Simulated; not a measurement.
Computed results, one entry a study.

**CsSnBr3 (model cell, started as cubic perovskite with Sn in the octahedra): from the cell to its phonons**

It takes space group Pm-3m (No. 221, cubic). Conventional cell: a = 5.765 Å, b = 5.765 Å, c = 5.765 Å, α = 90.00°, β = 90.00°, γ = 90.00°. Nearest to Cs lie 12 Br at 4.08 Å. Sn has 6 Br at 2.88 Å nearest. Br has 2 Sn at 2.88 Å and 4 Cs at 4.08 Å nearest. Farther neighbours and most contacts between anions are not listed.

```
Cs Sn Br
1.0
     5.76477    0.00000    0.00000
     0.00000    5.76477    0.00000
     0.00000    0.00000    5.76477
Cs Sn Br
1 1 3
Direct
  0.00000 0.00000 0.00000
  0.50000 0.50000 0.50000
  0.50000 0.50000 0.00000
  0.50000 0.00000 0.50000
  0.00000 0.50000 0.50000
```

| Quantity | Value |
| --- | --- |
| method | DFT PBEsol, scalar-relativistic, plane waves, PAW; PAW set soft_1 |
| program | unnamed code |
| settings of one run | cutoff 420 eV, 6×6×6 k-mesh, 2×2×2 q-mesh, Gaussian occupations, smearing width 0.02 eV, PAW set soft 1 |
| cost | 2 runs, 4.7 min in all on 4 threads of Arm Neoverse V1, shared host (the runs of this entry) |
| notes | The program’s warnings: eigensolver not converged and vibrations at or below zero. Spin-orbit coupling is left out, which can matter for the heavy elements here. The PAW files were made for PBE and serve the other functionals too. A phonon run warned that its eigensolver left some bands unconverged in a pass. The starting cell was built on a prototype and not taken from a measurement, so the phase need not exist. An optical mode within 15 cm⁻¹ of zero is at the mercy of small errors in the force constants, and even its sign is uncertain. These are harmonic frequencies at zero temperature: anharmonic shifts, linewidths and thermal expansion are left out. |
| space group (within 0.01 Å) | Pm-3m |
| volume per atom | 38.3 Å³ |
| gap on the k-mesh | 0.218 eV |
| highest optical mode at the zone centre (no LO-TO term) | 67.9 cm⁻¹ |
| lowest optical zone-centre mode | 6.0 cm⁻¹ |
| lowest mode on the q mesh (acoustic modes at Γ apart) | -24.1 cm⁻¹ |
| highest frequency on the path or at a solved wavevector | 158 cm⁻¹ |
| imaginary modes on the 2×2×2 q mesh | yes |

Modes are clearly imaginary (beyond 10i cm⁻¹) at 2 of the 4 irreducible wavevectors, most at q = (0, -0.5, -0.5) (24.1i cm⁻¹), so this structure is not a minimum of the energy. Without the field, the optical modes at Γ span 6 to 68 cm⁻¹.

[Logs are printed without paths, hosts, clocks, repeated set-up lines and the standing remarks that a program may print on its own settings, such as how far it seeks lower states.]

[Hosts, paths, dates, database ids (printed as entryN), source tags and the programs' standing remarks are cut or masked in the printed files.]
